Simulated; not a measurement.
# What PN (built on the sites of a database entry of SbAs) distorts into, part 2 of 3

Wanted: the energy along a soft mode of PN (built on the sites of a database entry of SbAs) and the structure at the end.

DFT PBEsol, scalar-relativistic, plane waves, PAW.

So far, highest frequency on the path or at a solved wavevector (cm⁻¹): step 2 (phonons on a q mesh) 512. Also lowest frequency on the path (cm⁻¹): step 2 -545.

The structure was built from a prototype and need not be the compound's stable phase.

### Step 3. The mode frozen in, largest atomic shift 0 Å

The mode followed lies at q = (0, -0.5, -0.5) with frequency 469.3i cm⁻¹ and is 2-fold degenerate, one of the unstable modes though not the softest. At small amplitude the distorted cell has space group no. 63 by a symmetry search on the positions. The undistorted cell that holds it gives the zero of energy on the same k mesh.

System of this step: PN (built on the sites of a database entry of SbAs). It takes space group Fm-3m (No. 225, cubic). Conventional cell: a = 4.308 Å, b = 4.308 Å, c = 4.308 Å, α = 90.00°, β = 90.00°, γ = 90.00°. Nearest to P lie 6 N at 2.15 Å. N has 6 P at 2.15 Å nearest. Farther neighbours and most contacts between anions are not listed.

Input file input.yaml:

```yaml
crystal:
  lattice:
    - [-1.5230062315, -0.8793080578, -2.4870027869]
    - [1.5230062315, -2.6379241733, 0.0]
    - [-3.0460124631, -1.7586161155, 2.4870027869]
  atoms:
    - { symbol: P, position: [0.5, 0.5, 0.0] }
    - { symbol: P, position: [0.0, 0.0, 0.5] }
    - { symbol: "N", position: [0.5, 0.5, 0.5] }
    - { symbol: "N", position: [0.0, 0.0, 0.0] }
kpoints:
  mp_grid: { grid: [10, 10, 8] }
hamiltonian:
  xc: pbesol
scf:
  occupations: { method: gaussian, width: 0.02 }
output:
  forces: true
  stress: true
  eigenvalues: true
```

Launch:

```
dft run input.yaml --threads 4 --pin off --max-ram 7168MiB --backend cpu --events-out ev --progress --plain --runs-dir out
```

Numbers of over 12 decimals in the logs are rounded to 6 here.

What it wrote:

```text
[...]
Crystal: 4 atoms, lattice volume = 39.967 Å³
Basis set: ecut = 420 eV, 775 PW (Γ), exchange–correlation on 48×48×60 points (8 copies of the dense FFT grid, shifted against one another)
Bands: 14, of which v1, the nominal top of the filled ones, is band 10 counted from 1 (9 counted from 0)
Symmetry: 8 space group operations
[...]
--- Band table (eV; the first three rows and the last of 252) ---
  k-point 0: bands = [... 6 lower, 8.1305, 8.8838, 8.8840, 8.8876, 14.8612, 17.9049, 17.9049, 17.9068]
  k-point 1: bands = [... 6 lower, 7.1652, 8.7254, 8.7257, 9.9373, 14.9770, 16.9143, 17.8258, 17.8258]
  k-point 2: bands = [... 6 lower, 6.2827, 8.3074, 8.3076, 11.2332, 14.9902, 15.3228, 17.7699, 17.7699]
  k-point 251: bands = [... 6 lower, 3.5373, 3.5373, 11.4356, 11.4356, 13.9892, 13.9892, 18.2529, 18.2529]
[key lines of the parts left out:]
SCF converged after 6 iterations
Free energy (F): -2233.299836 eV
Fermi energy:    12.798823 eV
P = ⅓ Tr σ = -0.0799 GPa (-0.799 kbar)
```

Elapsed: 2.1 s, on 4 threads of Arm Neoverse V1, shared host; peak memory 0.4 GiB.

This step gave:

```
pressure                         : -0.07991 GPa
gap on the k-mesh                : 0 eV
energy from the undistorted cell : 0 meV/atom
```

The run ends at a pressure of -0.08 GPa.

### Step 4. The mode frozen in, largest atomic shift 0.32 Å

The atoms are moved along the unstable eigenvector, the largest shift by 0.32 Å, with the cell fixed.

input.yaml, the sections that differ from step 3:

```yaml
crystal:
  lattice:
    - [-1.5230062315, -0.8793080578, -2.4870027869]
    - [1.5230062315, -2.6379241733, 0.0]
    - [-3.0460124631, -1.7586161155, 2.4870027869]
  atoms:
    - { symbol: P, position: [0.4615240902, 0.538475377, 4.93263e-05] }
    - { symbol: P, position: [0.0384759098, -0.038475377, 0.4999506737] }
    - { symbol: "N", position: [0.4257135788, 0.5742852848, 0.4998944062] }
    - { symbol: "N", position: [0.0742864212, -0.0742852848, 0.0001055938] }
# kpoints, hamiltonian, scf, output: as in step 3
```

What it wrote:

```text
[...]
Crystal: 4 atoms, lattice volume = 39.967 Å³
Basis set: ecut = 420 eV, 775 PW (Γ), exchange–correlation on 48×48×60 points (8 copies of the dense FFT grid, shifted against one another)
Bands: 14, of which v1, the nominal top of the filled ones, is band 10 counted from 1 (9 counted from 0)
Symmetry: 2 space group operations
[...]
--- Band table (eV; the first three rows and the last of 404) ---
  k-point 0: bands = [... 6 lower, 8.0953, 8.4158, 8.6232, 9.2885, 13.2800, 14.6140, 16.9378, 17.6004]
  k-point 1: bands = [... 6 lower, 7.6783, 7.9568, 8.3696, 10.2395, 13.1763, 14.4579, 16.0315, 17.5637]
  k-point 2: bands = [... 6 lower, 6.8815, 7.6548, 8.2165, 11.1143, 13.0005, 14.0620, 14.5814, 17.2847]
  k-point 403: bands = [... 6 lower, 5.3631, 5.3688, 9.9731, 9.9783, 14.0640, 14.0692, 18.1998, 18.2059]
[key lines of the parts left out:]
SCF converged after 6 iterations
Free energy (F): -2234.105374 eV
Fermi energy:    12.426994 eV
P = ⅓ Tr σ = 17.6362 GPa (176.362 kbar)
```

Wall time 3.6 s (4 threads); peak memory 0.47 GiB.

Numbers from this step:

| Property | Result |
| --- | --- |
| pressure | 17.64 GPa |
| gap on the k-mesh | 0.2908 eV |
| energy from the undistorted cell | -201.4 meV/atom |

The energy, extrapolated to zero smearing, is -201.40 meV/atom against the undistorted cell.

The run ends at a pressure of 17.64 GPa, with forces up to 0.74 eV/Å.

### Step 5. Energy along the mode, all amplitudes (two of the runs are shown above)

An imaginary frequency means negative curvature, so the energy should fall and then rise again as anharmonic terms take over.

This step gave:

```yaml
depth_at_the_lowest_point_sampled: 201.4 meV/atom
largest_atomic_shift_at_that_point: 0.32 Å
```

Table of energy from the parent by largest atomic shift:

```tsv
largest atomic shift (Å)	energy from the parent (meV/atom)
0.000	0
0.040	-7.05
0.080	-27.6
0.140	-79.8
0.220	-164
0.320	-201
0.450	160
```

Displacement at unit largest shift by atom:

```tsv
atom	x (Å)	y (Å)	z (Å)	size
P1	0.37	-0.21	0.30	0.52
P2	-0.37	0.21	-0.30	0.52
N3	0.71	-0.41	0.58	1.00
N4	-0.71	0.41	-0.58	1.00
```

The lowest of the steps tried is at 0.32 Å, 201 meV/atom below the parent; the bottom of the well need not coincide with a step.

### Step 6. Relaxing from the distorted cell

Starting from the lowest point found, all atoms and the cell are let go, so that strain and other modes of the same symmetry can join in.

input.yaml, as its differences from that of step 4:

```diff
@@ -20 +20,6 @@
   eigenvalues: true
+relax:
+  adjacent_minimum: "off"
+  f_tol: 0.002
+  max_steps: 120
+  cell: { stress_tol: 0.03 }
```

What it wrote:

```text
[...]
Crystal: 4 atoms, lattice volume = 39.967 Å³
Basis set: ecut = 420 eV, 775 PW (Γ), exchange–correlation on 48×48×60 points (8 copies of the dense FFT grid, shifted against one another)
Bands: 14, of which v1, the nominal top of the filled ones, is band 10 counted from 1 (9 counted from 0)
Symmetry: 2 space group operations
[...]
k-points: 404 of 800
[...]
SCF iter   1: F=—  HF=-2234.106361 eV  |F-HF|=—  |Δ(HF+E_count)|=         —  Δρ=5.60e-3  dr2=6.22e-3  ethr=1.77e-3  ⟨swp⟩=6.1  Hψ=37366  notcnv=0
[...]
SCF iter   6: F=-2234.105374 eV  HF=-2234.105374 eV  |F-HF|=3.95e-8  |Δ(HF+E_count)|=   1.67e-8  Δρ=8.37e-6  dr2=5.17e-8  ethr=5.00e-10  ⟨swp⟩=4.9  Hψ=23182  notcnv=0
SCF 1 converged in 6 iterations: F = -2234.105374 eV  dr2 = 5.17e-8
[...]
relax step   1: F+E_penalty+E_count = -2234.10537411 eV  Δ(F+E_penalty+E_count) = +0.000e0 eV  max|allowed force component| = 5.258e-1 eV/Å  Δτ_max = 0.0000 Å  P = +17.636 GPa  Ω = 39.967 Å³  (6 SCF iters, dr2 threshold 1.00e-7 eV, accepted)
Crystal: 4 atoms, lattice volume = 43.084 Å³
Basis set: ecut = 420 eV, 839 PW (Γ), exchange–correlation on 48×48×60 points (8 copies of the dense FFT grid, shifted against one another)
[...]
SCF iter   6: F=-2234.320823 eV  HF=-2234.320823 eV  |F-HF|=7.38e-8  |Δ(HF+E_count)|=   2.33e-8  Δρ=1.08e-5  dr2=9.39e-8  ethr=1.52e-9  ⟨swp⟩=3.5  Hψ=24625  notcnv=0
SCF 2 converged in 6 iterations: F = -2234.320823 eV  dr2 = 9.39e-8
[...]
relax step   2: F+E_penalty+E_count = -2234.32082271 eV  Δ(F+E_penalty+E_count) = -2.154e-1 eV  max|allowed force component| = 2.417e-1 eV/Å  Δτ_max = 0.0383 Å  P = +4.724 GPa  Ω = 43.084 Å³  energy of the carried Pulay correction = -8.711e-3 eV  (6 SCF iters, dr2 threshold 4.00e-7 eV, accepted)
Crystal: 4 atoms, lattice volume = 44.512 Å³
Basis set: ecut = 420 eV, 859 PW (Γ), exchange–correlation on 48×48×60 points (8 copies of the dense FFT grid, shifted against one another)
[...]
SCF iter   6: F=-2234.376075 eV  HF=-2234.376075 eV  |F-HF|=1.98e-9  |Δ(HF+E_count)|=   8.90e-9  Δρ=1.87e-6  dr2=2.65e-9  ethr=1.16e-10  ⟨swp⟩=2.7  Hψ=24155  notcnv=0
SCF 3 converged in 6 iterations: F = -2234.376075 eV  dr2 = 2.65e-9
[...]
relax step   3: F+E_penalty+E_count = -2234.37607527 eV  Δ(F+E_penalty+E_count) = -5.525e-2 eV  max|allowed force component| = 9.123e-2 eV/Å  Δτ_max = 0.0160 Å  P = -0.885 GPa  Ω = 44.512 Å³  energy of the carried Pulay correction = -1.249e-2 eV  (6 SCF iters, dr2 threshold 4.00e-7 eV, accepted)
[... from here on, the SCF cycles and remarks between the steps are left out ...]
relax step   4: F+E_penalty+E_count = -2234.39443441 eV  Δ(F+E_penalty+E_count) = -1.836e-2 eV  max|allowed force component| = 1.193e-1 eV/Å  Δτ_max = 0.0180 Å  P = -2.169 GPa  Ω = 44.988 Å³  energy of the carried Pulay correction = -1.372e-2 eV  (6 SCF iters, dr2 threshold 4.00e-7 eV, accepted)
relax step   5: F+E_penalty+E_count = -2234.41258670 eV  Δ(F+E_penalty+E_count) = -1.815e-2 eV  max|allowed force component| = 5.469e-2 eV/Å  Δτ_max = 0.0287 Å  P = -1.875 GPa  Ω = 45.075 Å³  energy of the carried Pulay correction = -1.394e-2 eV  (6 SCF iters, dr2 threshold 4.00e-7 eV, accepted)
relax step   6: F+E_penalty+E_count = -2234.41666092 eV  Δ(F+E_penalty+E_count) = -4.074e-3 eV  max|allowed force component| = 1.028e-2 eV/Å  Δτ_max = 0.0037 Å  P = -0.664 GPa  Ω = 44.719 Å³  energy of the carried Pulay correction = -1.303e-2 eV  (6 SCF iters, dr2 threshold 4.00e-7 eV, accepted)
relax step   7: F+E_penalty+E_count = -2234.41806327 eV  Δ(F+E_penalty+E_count) = -1.402e-3 eV  max|allowed force component| = 5.117e-2 eV/Å  Δτ_max = 0.0090 Å  P = -0.547 GPa  Ω = 44.449 Å³  energy of the carried Pulay correction = -1.232e-2 eV  (6 SCF iters, dr2 threshold 4.00e-7 eV, accepted)
relax step   8: F+E_penalty+E_count = -2234.42382110 eV  Δ(F+E_penalty+E_count) = -5.758e-3 eV  max|allowed force component| = 1.597e-1 eV/Å  Δτ_max = 0.0170 Å  P = +0.170 GPa  Ω = 43.938 Å³  energy of the carried Pulay correction = -1.099e-2 eV  (6 SCF iters, dr2 threshold 4.00e-7 eV, accepted)
relax step   9: F+E_penalty+E_count = -2234.49497056 eV  Δ(F+E_penalty+E_count) = -7.115e-2 eV  max|allowed force component| = 6.880e-1 eV/Å  Δτ_max = 0.0662 Å  P = +0.770 GPa  Ω = 42.575 Å³  energy of the carried Pulay correction = -7.332e-3 eV  (6 SCF iters, dr2 threshold 4.00e-7 eV, accepted)
relax step  10: F+E_penalty+E_count = -2235.00143303 eV  Δ(F+E_penalty+E_count) = -5.065e-1 eV  max|allowed force component| = 1.427e0 eV/Å  Δτ_max = 0.1435 Å  P = +1.768 GPa  Ω = 40.643 Å³  energy of the carried Pulay correction = -1.946e-3 eV  (6 SCF iters, dr2 threshold 4.00e-7 eV, accepted)
relax step  11: F+E_penalty+E_count = -2235.61996061 eV  Δ(F+E_penalty+E_count) = -6.185e-1 eV  max|allowed force component| = 8.306e-1 eV/Å  Δτ_max = 0.1639 Å  P = +12.411 GPa  Ω = 38.751 Å³  energy of the carried Pulay correction = +3.585e-3 eV  (6 SCF iters, dr2 threshold 4.00e-7 eV, accepted)
relax step  12: F+E_penalty+E_count = -2235.92833580 eV  Δ(F+E_penalty+E_count) = -3.084e-1 eV  max|allowed force component| = 4.126e-1 eV/Å  Δτ_max = 0.0433 Å  P = +4.205 GPa  Ω = 40.909 Å³  energy of the carried Pulay correction = -2.704e-3 eV  (6 SCF iters, dr2 threshold 4.00e-7 eV, accepted)
relax step  13: F+E_penalty+E_count = -2235.98562530 eV  Δ(F+E_penalty+E_count) = -5.729e-2 eV  max|allowed force component| = 8.181e-1 eV/Å  Δτ_max = 0.0627 Å  P = +5.350 GPa  Ω = 42.358 Å³  energy of the carried Pulay correction = -6.740e-3 eV  (6 SCF iters, dr2 threshold 4.00e-7 eV, accepted)
relax step  14: F+E_penalty+E_count = -2236.09749394 eV  Δ(F+E_penalty+E_count) = -1.119e-1 eV  max|allowed force component| = 4.854e-1 eV/Å  Δτ_max = 0.0824 Å  P = -1.250 GPa  Ω = 42.064 Å³  energy of the carried Pulay correction = -5.933e-3 eV  (6 SCF iters, dr2 threshold 4.00e-7 eV, accepted)
relax step  15: F+E_penalty+E_count = -2236.20247774 eV  Δ(F+E_penalty+E_count) = -1.050e-1 eV  max|allowed force component| = 1.754e-1 eV/Å  Δτ_max = 0.0533 Å  P = -1.173 GPa  Ω = 41.712 Å³  energy of the carried Pulay correction = -4.958e-3 eV  (6 SCF iters, dr2 threshold 4.00e-7 eV, accepted)
relax step  16: F+E_penalty+E_count = -2236.16346036 eV  Δ(F+E_penalty+E_count) = +3.902e-2 eV  max|allowed force component| = 8.657e-1 eV/Å  Δτ_max = 0.0448 Å  P = +4.078 GPa  Ω = 40.886 Å³  energy of the carried Pulay correction = -2.639e-3 eV  (6 SCF iters, dr2 threshold 4.00e-7 eV, rejected (line search))
relax step  17: F+E_penalty+E_count = -2236.22788470 eV  Δ(F+E_penalty+E_count) = -2.541e-2 eV  max|allowed force component| = 8.863e-2 eV/Å  Δτ_max = 0.0188 Å  P = -1.609 GPa  Ω = 41.529 Å³  energy of the carried Pulay correction = -4.448e-3 eV  (8 SCF iters, accepted)
relax step  18: F+E_penalty+E_count = -2236.24600896 eV  Δ(F+E_penalty+E_count) = -1.812e-2 eV  max|allowed force component| = 1.254e-1 eV/Å  Δτ_max = 0.0264 Å  P = +0.487 GPa  Ω = 40.941 Å³  energy of the carried Pulay correction = -2.794e-3 eV  (6 SCF iters, dr2 threshold 4.00e-7 eV, accepted)
relax step  19: F+E_penalty+E_count = -2236.25169338 eV  Δ(F+E_penalty+E_count) = -5.684e-3 eV  max|allowed force component| = 6.381e-2 eV/Å  Δτ_max = 0.0233 Å  P = -0.041 GPa  Ω = 40.981 Å³  energy of the carried Pulay correction = -2.907e-3 eV  (6 SCF iters, dr2 threshold 4.00e-7 eV, accepted)
relax step  20: F+E_penalty+E_count = -2236.25154580 eV  Δ(F+E_penalty+E_count) = +1.476e-4 eV  max|allowed force component| = 8.569e-2 eV/Å  Δτ_max = 0.0070 Å  P = +0.463 GPa  Ω = 40.992 Å³  energy of the carried Pulay correction = -2.939e-3 eV  (6 SCF iters, dr2 threshold 2.54e-7 eV, rejected (line search))
relax step  21: F+E_penalty+E_count = -2236.25191884 eV  Δ(F+E_penalty+E_count) = -2.255e-4 eV  max|allowed force component| = 1.540e-2 eV/Å  Δτ_max = 0.0027 Å  P = +0.019 GPa  Ω = 41.020 Å³  energy of the carried Pulay correction = -3.017e-3 eV  (7 SCF iters, accepted)
relax step  22: F+E_penalty+E_count = -2236.25190671 eV  Δ(F+E_penalty+E_count) = +1.212e-5 eV  max|allowed force component| = 2.086e-3 eV/Å  Δτ_max = 0.0024 Å  P = +0.019 GPa  Ω = 41.045 Å³  energy of the carried Pulay correction = -3.090e-3 eV  (6 SCF iters, dr2 threshold 2.87e-8 eV, accepted)
relax step  23: F+E_penalty+E_count = -2236.25189759 eV  Δ(F+E_penalty+E_count) = +9.127e-6 eV  max|allowed force component| = 9.723e-4 eV/Å  Δτ_max = 0.0002 Å  P = +0.000 GPa  Ω = 41.049 Å³  energy of the carried Pulay correction = -3.100e-3 eV  (6 SCF iters, dr2 threshold 6.68e-9 eV, accepted)
relax step  24: F+E_penalty+E_count = -2236.35888163 eV  Δ(F+E_penalty+E_count) = -1.070e-1 eV  max|allowed force component| = 1.072e-2 eV/Å  Δτ_max = 0.0000 Å  P = +2.724 GPa  Ω = 41.049 Å³  stress off target by 5.32e0 GPa  SCF on the basis re-selected at this cell (its energy is not comparable with the rows above)  (7 SCF iters)
relax step  25: F+E_penalty+E_count = -2236.38442428 eV  Δ(F+E_penalty+E_count) = -2.554e-2 eV  max|allowed force component| = 8.363e-2 eV/Å  Δτ_max = 0.0174 Å  P = +1.273 GPa  Ω = 42.169 Å³  energy of the carried Pulay correction = -3.851e-3 eV  (6 SCF iters, dr2 threshold 4.00e-7 eV, accepted)
relax step  26: F+E_penalty+E_count = -2236.38789601 eV  Δ(F+E_penalty+E_count) = -3.472e-3 eV  max|allowed force component| = 9.470e-3 eV/Å  Δτ_max = 0.0049 Å  P = -0.075 GPa  Ω = 43.085 Å³  energy of the carried Pulay correction = -7.658e-3 eV  (6 SCF iters, dr2 threshold 4.00e-7 eV, accepted)
relax step  27: F+E_penalty+E_count = -2236.38802298 eV  Δ(F+E_penalty+E_count) = -1.270e-4 eV  max|allowed force component| = 3.904e-3 eV/Å  Δτ_max = 0.0029 Å  P = -0.009 GPa  Ω = 43.091 Å³  energy of the carried Pulay correction = -7.679e-3 eV  (6 SCF iters, dr2 threshold 1.99e-7 eV, accepted)
relax step  28: F+E_penalty+E_count = -2236.38808483 eV  Δ(F+E_penalty+E_count) = -6.185e-5 eV  max|allowed force component| = 1.221e-3 eV/Å  Δτ_max = 0.0014 Å  P = +0.010 GPa  Ω = 43.084 Å³  energy of the carried Pulay correction = -7.642e-3 eV  (6 SCF iters, dr2 threshold 2.21e-8 eV, accepted)
relax step  29: F+E_penalty+E_count = -2236.38806523 eV  Δ(F+E_penalty+E_count) = +1.960e-5 eV  max|allowed force component| = 1.042e-3 eV/Å  Δτ_max = 0.0004 Å  P = -0.002 GPa  Ω = 43.089 Å³  energy of the carried Pulay correction = -7.663e-3 eV  (6 SCF iters, dr2 threshold 3.37e-9 eV, accepted)
relax step  30: F+E_penalty+E_count = -2236.39882428 eV  Δ(F+E_penalty+E_count) = -1.076e-2 eV  max|allowed force component| = 2.032e-4 eV/Å  Δτ_max = 0.0000 Å  P = +0.126 GPa  Ω = 43.089 Å³  stress off target by 4.48e-1 GPa  SCF on the basis re-selected at this cell (its energy is not comparable with the rows above)  (6 SCF iters)
relax step  31: F+E_penalty+E_count = -2236.39875903 eV  Δ(F+E_penalty+E_count) = +6.525e-5 eV  max|allowed force component| = 1.462e-2 eV/Å  Δτ_max = 0.0045 Å  P = +0.189 GPa  Ω = 43.254 Å³  energy of the carried Pulay correction = -5.014e-4 eV  (6 SCF iters, dr2 threshold 4.00e-7 eV, accepted)
relax step  32: F+E_penalty+E_count = -2236.39859741 eV  Δ(F+E_penalty+E_count) = +1.616e-4 eV  max|allowed force component| = 7.570e-4 eV/Å  Δτ_max = 0.0002 Å  P = -0.004 GPa  Ω = 43.317 Å³  energy of the carried Pulay correction = -6.986e-4 eV  (6 SCF iters, dr2 threshold 2.66e-7 eV, accepted)
relax step  33: F+E_penalty+E_count = -2236.39931588 eV  Δ(F+E_penalty+E_count) = -7.185e-4 eV  max|allowed force component| = 7.176e-4 eV/Å  Δτ_max = 0.0000 Å  P = +0.001 GPa  Ω = 43.317 Å³  stress off target by 4.13e-2 GPa  SCF on the basis re-selected at this cell (its energy is not comparable with the rows above)  (8 SCF iters)
relax step  34: F+E_penalty+E_count = -2236.39929435 eV  Δ(F+E_penalty+E_count) = +2.154e-5 eV  max|allowed force component| = 1.217e-3 eV/Å  Δτ_max = 0.0008 Å  P = +0.001 GPa  Ω = 43.326 Å³  energy of the carried Pulay correction = -2.765e-5 eV  (6 SCF iters, dr2 threshold 4.25e-9 eV, accepted)
[...]
SCF iter   8: F=-2236.399332 eV  HF=-2236.399332 eV  |F-HF|=4.55e-13  |Δ(HF+E_count)|=    0.00e0  Δρ=6.63e-10  dr2=9.75e-17  ethr=1.00e-12  ⟨swp⟩=2.4  Hψ=17746  notcnv=0
SCF 35 converged in 8 iterations: F = -2236.399332 eV  dr2 = 9.75e-17
relax step  35: F+E_penalty+E_count = -2236.39933243 eV  Δ(F+E_penalty+E_count) = -3.808e-5 eV  max|allowed force component| = 1.212e-3 eV/Å  Δτ_max = 0.0000 Å  P = +0.001 GPa  Ω = 43.326 Å³  stress off target by 1.15e-2 GPa  SCF on the basis re-selected at this cell (its energy is not comparable with the rows above)  (8 SCF iters)
[...]
SCF converged after 8 iterations
Free energy (F): -2236.399332 eV
[...]
Internal energy: -2236.399258 eV  (E = F + TS)
E sigma→0 (E₀):  -2236.399295 eV
Entropy (-TS):   -0.000075 eV (-0.019 meV/atom)
Fermi energy:    10.049894 eV
[...]
--- Forces (eV/Å), atoms counted from 1 ---
  atom   1  P     -0.00067991     0.00121173     0.00001083
  atom   2  P      0.00067991    -0.00121173    -0.00001083
  atom   3  N      0.00004082    -0.00000117    -0.00003407
  atom   4  N     -0.00004082     0.00000117     0.00003407
  max |Σ_I F_I| component: 0.00e0 eV/Å
--- Stress (GPa, compression-positive) ---
       -0.003195      -0.007159       0.006153
       -0.007160       0.007446       0.002675
        0.006153       0.002674      -0.002038
  P = ⅓ Tr σ = 0.0007 GPa (0.007 kbar)
--- Band table (eV; the first three rows and the last of 404) ---
  k-point 0: bands = [... 6 lower, 6.6881, 6.7250, 7.4490, 7.5279, 13.1178, 13.7369, 15.5250, 15.5323]
  k-point 1: bands = [... 6 lower, 6.2084, 6.3087, 7.3429, 8.1351, 12.3623, 14.4178, 15.3977, 15.6089]
  k-point 2: bands = [... 6 lower, 5.2855, 5.9488, 6.7459, 9.5884, 11.0945, 15.2697, 15.8832, 15.9627]
  k-point 403: bands = [... 6 lower, 5.7720, 5.7720, 9.0004, 9.0004, 16.2091, 16.2091, 17.2314, 17.2314]
--- Relaxed structure (31 steps of the walk, 29 accepted, 4 SCFs on fresh bases) ---
  F+E_penalty+E_count = -2236.39933243 eV   max|allowed force component| = 1.212e-3 eV/Å   (the final SCF, on the basis selected at the relaxed cell)
  cell:  # Å, volume = 43.3262 Å³
    - [-1.699548, -0.981249, -2.775372]
    - [1.885982, -3.266540, -4.265996336863531e-5]
    - [-2.389557, -1.379520, 1.951025]
  atoms:
    - { symbol: P, position: [0.500002, 0.546056, -8.667383309207688e-6] }
    - { symbol: P, position: [-2.1433770295287147e-6, -0.046056, 0.500009] }
    - { symbol: N, position: [0.500000, 0.751389, 0.500000] }
    - { symbol: N, position: [2.0325424919786073e-7, -0.251389, -1.451823210508019e-7] }
```

Wall time 2.4 min (4 threads); peak memory 0.52 GiB; 9.4 min of CPU time.

(Continued in part 3 of 3.)

[Logs are printed without paths, hosts, clocks, repeated set-up lines and the standing remarks that a program may print on its own settings, such as how far it seeks lower states.]

[Hosts, paths, dates, database ids (printed as entryN), source tags and the programs' standing remarks are cut or masked in the printed files.]
